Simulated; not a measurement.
# Simulated STM of Au(110)-(1x3)-Tl surface alloy, part 2 of 3

Aim: Tersoff-Hamann images and vacuum spectra of Au(110)-(1x3)-Tl surface alloy.

Plane-wave DFT, PBE-D3(BJ), built-in PAW (the session's first sound run).

So far, work function, upper face (eV): step 2 (relaxing the slab) 4.34.

## (3) Images and spectra

This step: plane-wave DFT, PBE-D3(BJ), built-in PAW; Tersoff-Hamann images.

In the Tersoff-Hamann model the current follows the density of the states between the Fermi level and the bias, at the tip's place. That density is a faint tail, so the mesh is dense, empty bands are added and converged tightly, and narrow windows give the spectrum.

input.yaml reads:

```yaml
crystal:
  lattice:
    - [12.24, 0.0, 0.0]
    - [0.0, 2.8849956672, 0.0]
    - [0.0, 0.0, 23.2139913345]
  atoms:
    - { symbol: Au, position: [1.7e-09, 0.0, 0.3661584894] }
    - { symbol: Au, position: [0.3333333317, 0.0, 0.3661584894] }
    - { symbol: Au, position: [0.6666666667, 0.0, 0.3661584894] }
    - { symbol: Au, position: [0.1666666667, 0.5, 0.4282976456] }
    - { symbol: Au, position: [0.5000000017, 0.5, 0.4282976456] }
    - { symbol: Au, position: [0.8333333317, 0.5, 0.4282976456] }
    - { symbol: Au, position: [0.0013771778, 0.0, 0.4917495615] }
    - { symbol: Au, position: [0.3319561555, 0.0, 0.4917495615] }
    - { symbol: Au, position: [0.6666666667, 0.0, 0.4966891898] }
    - { symbol: Au, position: [0.1666666667, 0.5, 0.5604841169] }
    - { symbol: Au, position: [0.5039135914, 0.5, 0.5589093532] }
    - { symbol: Au, position: [0.8294197419, 0.5, 0.5589093532] }
    - { symbol: Au, position: [-0.0044673843, 0.0, 0.6160639601] }
    - { symbol: Au, position: [0.3378007176, 0.0, 0.6160639601] }
    - { symbol: Tl, position: [0.6666666667, 0.0, 0.6454762832] }
kpoints:
  mp_grid: { grid: [6, 20, 1] }
hamiltonian:
  xc: pbe
  dispersion: d3bj
scf:
  occupations: { method: fermi_dirac, width: 0.05 }
  convergence: { dr2_threshold: 1.0e-09 }
  n_extra_bands: 30
efield:
  axis: 3
  dipole_correction: true
  ramp_position: 0.97
  ramp_width: 0.06
output:
  band_densities:
    - { e_range: [-0.05, 0] }
    - { e_range: [-0.4, 0] }
    - { e_range: [-1.2, 0] }
    - { e_range: [0, 0.05] }
    - { e_range: [0, 0.4] }
    - { e_range: [0, 1.2] }
    - { e_range: [-2.0, -1.8] }
    - { e_range: [-1.8, -1.6] }
    - { e_range: [-1.6, -1.4] }
    - { e_range: [-1.4, -1.2] }
    - { e_range: [-1.2, -1.0] }
    - { e_range: [-1.0, -0.8] }
    - { e_range: [-0.8, -0.6] }
    - { e_range: [-0.6, -0.4] }
    - { e_range: [-0.4, -0.2] }
    - { e_range: [-0.2, 0.0] }
    - { e_range: [0.0, 0.2] }
    - { e_range: [0.2, 0.4] }
    - { e_range: [0.4, 0.6] }
    - { e_range: [0.6, 0.8] }
    - { e_range: [0.8, 1.0] }
    - { e_range: [1.0, 1.2] }
    - { e_range: [1.2, 1.4] }
    - { e_range: [1.4, 1.6] }
    - { e_range: [1.6, 1.8] }
    - { e_range: [1.8, 2.0] }
  band_residual_tolerance: 0.0001
  dos: { projected: true, e_range: [-5, 4] }
  write_potential: true
  write_density: true
  volumetric_format: npy
```

Run with:

```
$ dft run input.yaml --threads 4 --pin off --max-ram 12288MiB --backend cpu --events-out ev --progress --plain --runs-dir out
```

Numbers of over 12 decimals in the logs are rounded to 6 here.

What it wrote:

```text
[...]
Crystal: 15 atoms, lattice volume = 819.741 Å³
Basis set: ecut = 420 eV, 15985 PW (Γ)
Bands: 170, of which v1, the nominal top of the filled ones, is band 140 counted from 1 (139 counted from 0)
Symmetry: 4 space group operations
[...]
k-points: 44 of 120
[...]
SCF iter   1: F=—  HF=-195537.775506 eV  |F-HF|=—  |Δ(HF+E_count)|=         —  Δρ=2.09e-3  dr2=3.20e-1  ethr=1.77e-3  p=0.093 e·Å  D=2.05e-2 V/Å  ΔV_dip=-0.48 eV  dr2_dipole=7.97e-3  V_vac-E_F(+/−)=4.19/4.67 eV  ⟨swp⟩=7.1  Hψ=30262  notcnv=0  defer=522
[...]
SCF iter  10: F=-195537.780176 eV  HF=-195537.780176 eV  |F-HF|=7.57e-10  |Δ(HF+E_count)|=   9.66e-9  Δρ=1.84e-7  dr2=3.33e-10  ethr=1.00e-12  p=0.118 e·Å  D=2.60e-2 V/Å  ΔV_dip=-0.60 eV  dr2_dipole=1.68e-12  V_vac-E_F(+/−)=4.41/5.01 eV  ⟨swp⟩=22.3  Hψ=37123  notcnv=0
SCF 1 converged in 10 iterations: F = -195537.780176 eV  dr2 = 3.33e-10
[...]
WARN: The output density's exchange-correlation potential varies sharply where the density is thin. Do not read a vacuum level from v_tot or v_xc, or from such a field of the output density. On a cell that repeats whose density bears no net charge and no dipole along the vacuum's axis use v_es (v_loc + v_h of the components); under efield.dipole_correction with no amplitude use v_es + v_field, which holds any externa [...]
SCF converged after 10 iterations
Free energy (F): -195537.780176 eV
[...]
Internal energy: -195537.739430 eV  (E = F + TS)
E sigma→0 (E₀):  -195537.759803 eV
Entropy (-TS):   -0.040746 eV (-2.716 meV/atom)
Fermi energy:    3.112521 eV
Dipole field:    D = 0.025953 V/Å  (p = 0.117573 e·Å, saw-weighted, corrected)
Work function:   Φ+ = 4.4124 eV   Φ− = 5.0149 eV
[...]
--- Band table (eV; the first three rows and the last of 44) ---
  k-point 0: bands = [... 136 lower, 1.4539, 1.5702, 1.5834, 1.6573, 2.0087, 2.0617, 2.5666, 3.4094, ... 26 higher]
  k-point 1: bands = [... 136 lower, 1.3763, 1.4881, 1.7428, 1.7520, 2.1529, 2.1830, 2.6967, 3.4925, ... 26 higher]
  k-point 2: bands = [... 136 lower, 1.3433, 1.4226, 1.9162, 2.0839, 2.4680, 2.4700, 3.0137, 3.6958, ... 26 higher]
  k-point 43: bands = [... 136 lower, 3.5581, 3.7589, 3.8244, 4.2894, 4.3570, 4.5633, 4.9526, 5.6062, ... 26 higher]
--- Band densities, each state counted as filled ---
  window                                       electrons  max residual (eV)  cut levels
  e_range: [-0.05, 0]                           0.266667             3.5e-6           0
  e_range: [-0.4, 0]                            1.850000             3.5e-6           0
  e_range: [-1.2, 0]                            5.883333             3.5e-6           0
  e_range: [0, 0.05]                            0.200000             4.4e-6           0
  e_range: [0, 0.4]                             1.883333             3.2e-5           0
  e_range: [0, 1.2]                             5.816667             4.7e-5           0
  e_range: [-2, -1.8]                           7.000000             1.2e-6           0
  e_range: [-1.8, -1.6]                         5.783333             1.2e-6           0
  e_range: [-1.6, -1.4]                         1.216667             1.3e-6           0
  e_range: [-1.4, -1.2]                         1.016667             1.2e-6           0
  e_range: [-1.2, -1]                           0.900000             1.2e-6           0
  e_range: [-1, -0.8]                           1.066667             1.1e-6           0
  e_range: [-0.8, -0.6]                         1.150000             1.1e-6           0
  e_range: [-0.6, -0.4]                         0.916667             1.1e-6           0
  e_range: [-0.4, -0.2]                         0.733333             1.1e-6           0
  e_range: [-0.2, 0]                            1.116667             3.5e-6           0
  e_range: [0, 0.2]                             0.850000             2.3e-5           0
  e_range: [0.2, 0.4]                           1.033333             3.2e-5           0
  e_range: [0.4, 0.6]                           0.866667             3.2e-5           0
  e_range: [0.6, 0.8]                           1.083333             4.7e-5           0
  e_range: [0.8, 1]                             1.200000             3.4e-5           0
  e_range: [1, 1.2]                             0.783333             1.8e-5           0
  e_range: [1.2, 1.4]                           1.416667             2.8e-5           0
  e_range: [1.4, 1.6]                           1.300000             3.5e-5           0
  e_range: [1.6, 1.8]                           0.833333             3.2e-5           0
  e_range: [1.8, 2]                             1.116667             2.4e-5           0
```

Wall time 2.6 min (4 threads of AMD EPYC 9R14 (Zen 4), shared host); peak memory 7.2 GiB.

In the SCF lines HF is the Harris–Foulkes energy and dr2 the Hartree energy of the density residual, in eV; the loop may stop once dr2 is under the threshold and the program's other checks hold. Hψ counts applications of the Hamiltonian.

Numbers from this step:

```yaml
energy_at_zero_smearing: -195537.7598 eV
work_function_upper_face: 4.412 eV
work_function_lower_face: 5.015 eV
dipole_along_the_normal: 0.1176 e·Å
decay_constant_at_minus_0p05_v: 1.071 Å⁻¹
decay_constant_at_minus_0p4_v: 1.135 Å⁻¹
decay_constant_at_minus_1p2_v: 1.180 Å⁻¹
decay_constant_at_plus_0p05_v: 1.198 Å⁻¹
decay_constant_at_plus_0p4_v: 1.115 Å⁻¹
decay_constant_at_plus_1p2_v: 1.040 Å⁻¹
step_between_the_vacuum_levels: -0.6025 eV
```

Tip height over the top atom over a1 and a2. Constant current at the density 4.121e-06 e/Å^3, sample bias +0.4 V.

Ten even steps from '_' (3.17 Å) to '@' (4.47 Å):
```
::::....______....::::----==++**##%%@@@@@@@@@@%%##**++==----
::::....______....::::----==++**##%%@@@@@@@@@@%%##**++==----
::::....______....::::----==++**##%%@@@@@@@@@@%%##**++==----
::::....______....::::----==++**##%%@@@@@@@@@@%%##**++==----
::::....______....::::----==++**##%%@@@@@@@@@@%%##**++==----
::::....______....::::----==++**##%%@@@@@@@@@@%%##**++==----
::::....______....::::----==++**##%%@@@@@@@@@@%%##**++==----
::::..__________..::::----==++**##%%@@@@@@@@@@%%##**++==----
::::..__________..::::----==++**##%%@@@@@@@@@@%%##**++==----
::::..__________..::::----==++**##%%@@@@@@@@@@%%##**++==----
::::..__________..::::----==++**##%%@@@@@@@@@@%%##**++==----
::::..__________..::::----==++**##%%@@@@@@@@@@%%##**++==----
::::....______....::::----==++**##%%@@@@@@@@@@%%##**++==----
::::....______....::::----==++**##%%@@@@@@@@@@%%##**++==----
::::....______....::::----==++**##%%@@@@@@@@@@%%##**++==----
::::....______....::::----==++**##%%@@@@@@@@@@%%##**++==----
::::....______....::::----==++**##%%@@@@@@@@@@%%##**++==----
::::....______....::::----==++**##%%@@@@@@@@@@%%##**++==----
::::....______....::::----==++**##%%@@@@@@@@@@%%##**++==----
::::....______....::::----==++**##%%@@@@@@@@@@%%##**++==----
```
Columns: a1 from 0 to 0.967; rows upwards: a2 from 0 to 0.95.

Tip height over the top atom over a1 and a2. Constant current at the density 8.853e-07 e/Å^3, sample bias -0.05 V.

Values in Å, 12 rows by 16 columns, each cell a mean:
```
3.42 3.23 3.04 3.06 3.26 3.44 3.60 3.84 4.14 4.37 4.48 4.47 4.34 4.10 3.81 3.58
3.41 3.22 3.03 3.05 3.25 3.44 3.60 3.84 4.13 4.36 4.48 4.47 4.34 4.09 3.81 3.58
3.41 3.22 3.02 3.04 3.25 3.43 3.60 3.83 4.13 4.36 4.48 4.47 4.33 4.09 3.81 3.58
3.41 3.21 3.00 3.03 3.24 3.43 3.60 3.83 4.13 4.36 4.47 4.46 4.33 4.09 3.80 3.58
3.40 3.20 2.99 3.01 3.23 3.43 3.60 3.83 4.13 4.35 4.47 4.46 4.32 4.08 3.80 3.58
3.40 3.20 2.98 3.01 3.23 3.43 3.60 3.83 4.12 4.35 4.47 4.46 4.32 4.08 3.80 3.58
3.40 3.20 2.99 3.01 3.23 3.43 3.60 3.83 4.12 4.35 4.47 4.46 4.32 4.08 3.80 3.58
3.41 3.20 3.00 3.02 3.24 3.43 3.60 3.83 4.13 4.35 4.47 4.46 4.33 4.09 3.80 3.58
3.41 3.21 3.01 3.03 3.24 3.43 3.60 3.83 4.13 4.36 4.47 4.46 4.33 4.09 3.80 3.58
3.41 3.22 3.03 3.05 3.25 3.44 3.60 3.83 4.13 4.36 4.48 4.47 4.33 4.09 3.81 3.58
3.42 3.23 3.04 3.06 3.26 3.44 3.60 3.84 4.14 4.37 4.48 4.47 4.34 4.10 3.81 3.58
3.42 3.23 3.04 3.06 3.26 3.44 3.60 3.84 4.14 4.37 4.48 4.47 4.34 4.10 3.81 3.58
```
Columns: a1 from 0 to 0.967; rows upwards: a2 from 0 to 0.95.

Tip height over the top atom over a1 and a2. Constant current at the density 1.379e-04 e/Å^3, sample bias -0.4 V.

Ten even steps from '_' (1.55 Å) to '@' (3.12 Å):
```
----::::..__..::::------------++**%%@@@@@@@@@@%%**++--------
----::....__....::------------++**%%@@@@@@@@@@%%**++--------
----::....__....::------------++**%%@@@@@@@@@@%%**++--------
----::..______..::------------==**%%@@@@@@@@@@%%**==--------
----::..______..::--------::--==**%%@@@@@@@@@@%%**==--::----
--::::..______..::::----::::--==**##%%@@@@@@%%##**==--::::--
--::::..______..::::----::::--==**##%%@@@@@@%%##**==--::::--
::::::..______..::::::::::::--==**##%%@@@@@@%%##**==--::::::
::::::..______..::::::::::::--==**##%%@@@@@@%%##**==--::::::
::::::..______..::::::::::::--==**##%%@@@@@@%%##**==--::::::
::::::..______..::::::::::::--==**##%%@@@@@@%%##**==--::::::
::::::..______..::::::::::::--==**##%%@@@@@@%%##**==--::::::
--::::..______..::::----::::--==**##%%@@@@@@%%##**==--::::--
--::::..______..::::----::::--==**##%%@@@@@@%%##**==--::::--
----::..______..::--------::--==**%%@@@@@@@@@@%%**==--::----
----::..______..::------------==**%%@@@@@@@@@@%%**==--------
----::....__....::------------++**%%@@@@@@@@@@%%**++--------
----::....__....::------------++**%%@@@@@@@@@@%%**++--------
----::::..__..::::------------++**%%@@@@@@@@@@%%**++--------
----::::..__..::::------------++**%%@@@@@@@@@@%%**++--------
```
Columns: a1 from 0 to 0.967; rows upwards: a2 from 0 to 0.95.

Tip height over the top atom over a1 and a2. Constant current at the density 4.874e-06 e/Å^3, sample bias -0.4 V.

Ten even steps from '0' (3.14 Å) to '9' (4.50 Å):
```
221100011222345678999998765432
221000001222345678999998765432
221000001222345678999998765432
211000001122345678999998765432
211000001122345678999998765432
211000001122345678999998765432
211000001122335678999998765332
211000001122335678999998765332
211000001122335678999998765332
211000001122335678999998765332
211000001122335678999998765332
211000001122335678999998765332
211000001122335678999998765332
211000001122345678999998765432
211000001122345678999998765432
211000001122345678999998765432
221000001222345678999998765432
221000001222345678999998765432
221100011222345678999998765432
221100011222345678999998765432
```
Columns: a1 from 0 to 0.967; rows upwards: a2 from 0 to 0.95.

Density over a1 and a2. Constant height 4 Å over the top atom, sample bias -1.2 V.

Values in units of 1e-5 e/Å³, 12 rows by 16 columns, each cell a mean:
```
0.4 0.3 0.3 0.3 0.3 0.4 0.5 0.6 1.3 2.4 3.3 3.2 2.2 1.2 0.6 0.4
0.4 0.3 0.3 0.3 0.3 0.4 0.5 0.6 1.3 2.4 3.3 3.2 2.2 1.1 0.6 0.4
0.4 0.3 0.3 0.3 0.3 0.4 0.5 0.6 1.2 2.3 3.3 3.2 2.2 1.1 0.6 0.4
0.4 0.3 0.3 0.3 0.3 0.4 0.4 0.6 1.2 2.3 3.2 3.1 2.1 1.1 0.6 0.4
0.4 0.3 0.3 0.3 0.3 0.4 0.4 0.6 1.2 2.3 3.2 3.1 2.1 1.1 0.6 0.4
0.4 0.3 0.3 0.3 0.3 0.4 0.4 0.6 1.2 2.3 3.2 3.1 2.1 1.1 0.6 0.4
0.4 0.3 0.3 0.3 0.3 0.4 0.4 0.6 1.2 2.3 3.2 3.1 2.1 1.1 0.6 0.4
0.4 0.3 0.3 0.3 0.3 0.4 0.4 0.6 1.2 2.3 3.2 3.1 2.1 1.1 0.6 0.4
0.4 0.3 0.3 0.3 0.3 0.4 0.5 0.6 1.2 2.3 3.2 3.1 2.1 1.1 0.6 0.4
0.4 0.3 0.3 0.3 0.3 0.4 0.5 0.6 1.2 2.3 3.3 3.2 2.2 1.1 0.6 0.4
0.4 0.3 0.3 0.3 0.3 0.4 0.5 0.6 1.3 2.4 3.3 3.2 2.2 1.2 0.6 0.4
0.4 0.3 0.3 0.3 0.3 0.4 0.5 0.6 1.3 2.4 3.3 3.2 2.2 1.2 0.6 0.4
```
Columns: a1 from 0 to 0.967; rows upwards: a2 from 0 to 0.95.

Local density of states 4 A over the top atom against energy, zero at the Fermi level; values in e/(Å³ eV):

```csv
energy (eV),mean over the cell,over Tl (atom 15),over Au (atom 13)
-1.90,3.3e-6,1.3e-5,1.3e-6
-1.70,2.0e-6,6.2e-6,1.1e-6
-1.50,1.9e-6,5.5e-6,1.1e-6
-1.30,3.9e-6,3.3e-6,5.4e-6
-1.10,3.5e-6,5.1e-6,4.0e-6
-0.90,6.2e-6,1.7e-5,4.3e-6
-0.70,1.2e-5,4.3e-5,3.1e-6
-0.50,8.1e-6,3.0e-5,2.0e-6
-0.30,7.8e-6,2.5e-5,2.9e-6
-0.10,1.7e-5,5.6e-5,4.0e-6
-0.03,1.8e-5,5.6e-5,5.3e-6
0.03,5.8e-6,1.3e-5,2.9e-6
0.10,5.7e-6,1.6e-5,2.4e-6
0.30,1.5e-5,4.7e-5,4.7e-6
0.50,9.7e-6,2.7e-5,4.9e-6
0.70,3.7e-5,5.2e-5,3.7e-5
0.90,3.2e-5,5.6e-5,3.2e-5
1.10,2.0e-5,4.7e-5,1.3e-5
1.30,5.2e-5,9.9e-5,4.6e-5
1.50,5.0e-5,1.2e-4,3.6e-5
1.70,5.3e-5,1.8e-4,1.7e-5
1.90,7.2e-5,1.6e-4,4.5e-5
```

States from 0 to 0.4 eV. Planar mean of the window's density against height over the top atom:

```csv
height over the top atom (Å),planar mean of the window's density (e/Å³)
1.50,8.3e-4
1.75,5.1e-4
2.00,3.1e-4
2.25,1.9e-4
2.50,1.1e-4
2.75,6.4e-5
3.00,3.7e-5
3.25,2.2e-5
3.50,1.3e-5
3.75,7.2e-6
4.00,4.1e-6
4.25,2.4e-6
4.50,1.3e-6
4.75,7.6e-7
5.00,4.3e-7
5.25,2.5e-7
5.50,1.4e-7
5.75,8.0e-8
6.00,4.6e-8
6.25,2.6e-8
6.50,1.5e-8
6.75,8.3e-9
```

Projected DOS per atom over height of the atomic layer and energy from the Fermi level. Layers: Au3 Au3 Au3 Au3 Au2 Tl from below.

Values in states/eV, 22 rows by 6 columns, each cell a mean:
```
0.15 0.16 0.21 0.24 0.21 0.86
0.11 0.16 0.25 0.22 0.13 0.77
0.10 0.11 0.13 0.13 0.13 0.67
0.14 0.17 0.15 0.16 0.13 0.73
0.20 0.20 0.19 0.18 0.18 0.84
0.20 0.20 0.17 0.19 0.20 0.45
0.29 0.28 0.24 0.25 0.28 0.50
0.31 0.28 0.24 0.24 0.32 0.60
0.25 0.22 0.23 0.18 0.24 0.41
0.29 0.26 0.26 0.24 0.28 0.56
0.30 0.23 0.24 0.22 0.25 0.47
0.37 0.28 0.32 0.27 0.35 0.57
0.39 0.27 0.32 0.23 0.42 0.22
1.16 0.86 0.92 0.65 0.99 0.15
3.41 2.60 2.25 1.86 2.67 0.46
3.59 2.19 1.68 2.38 3.33 0.45
2.87 1.92 2.05 2.27 2.61 0.30
3.13 1.83 2.07 2.05 3.26 0.46
2.28 1.68 1.92 1.93 2.21 0.41
2.71 2.31 2.80 2.66 2.91 0.34
1.92 2.21 1.85 2.22 1.71 0.20
1.75 2.87 1.88 2.45 2.07 0.21
```
Columns: height of the atomic layer (Å) from 8.5 to 15.0 (not evenly spaced); rows upwards: energy from the Fermi level (eV) from -4.97 to 3.92.

Band density in the ca plane at fractional y = 0.000, with atoms of Au and Tl within 0.2 Å of it.

Ten steps, logarithmic in the rise over the least value, from '0' (0.00 × 1e-3 Å⁻³) to '9' (8.39 × 1e-3 Å⁻³), each cell a mean:
```
12455885235787752235787543210000000000000000
12455653334553421234566543210000000000000000
12345554444432113333344432110000000000000000
12344555555432234444332222110000000000000000
22345555555432234444332222211000000000000000
23556554444443334444333344332100000000000000
34676665444576675444433345543110000000000000
35777997444689985444434345543210000000000000
35677986444688886444434345543210000000000000
34566554444564554444433345432100000000000000
23455555554432234444333333321100000000000000
12344555555432234544322222111000000000000000
12344555555432223443333322110000000000000000
12455554444442112333445432110000000000000000
12455663334674641234666543210000000000000000
12356885234688752234797443210000000000000000
01246765334577874334786654210000000000000000
01235543323353553334556543210000000000000000
00123443332222334444444432100000000000000000
00122333332212345554443321100000000000000000
00123333332212345554444321100000000000000000
00134443322222333444455542100000000000000000
01246653233464764334666653210000000000000000
01257875234478863234797554210000000000000000
```
Columns run along c (16.0 Å, from fractional 0.29 to 0.98 of the cell), rows up along a (12.2 Å). Atoms in or near the plane, at fractional coordinates: Au at (0.37, 0.00), Au at (0.37, 0.33), Au at (0.37, 0.67), Au at (0.49, 0.00), Au at (0.49, 0.33), Au at (0.50, 0.67), Au at (0.62, 0.00), Au at (0.62, 0.34), Tl at (0.65, 0.67).

(Part 2 of 3 ends here.)

[Logs are printed without paths, hosts, clocks, repeated set-up lines and the standing remarks that a program may print on its own settings, such as how far it seeks lower states.]

[Hosts, paths, dates, database ids (printed as entryN), source tags and the programs' standing remarks are cut or masked in the printed files.]
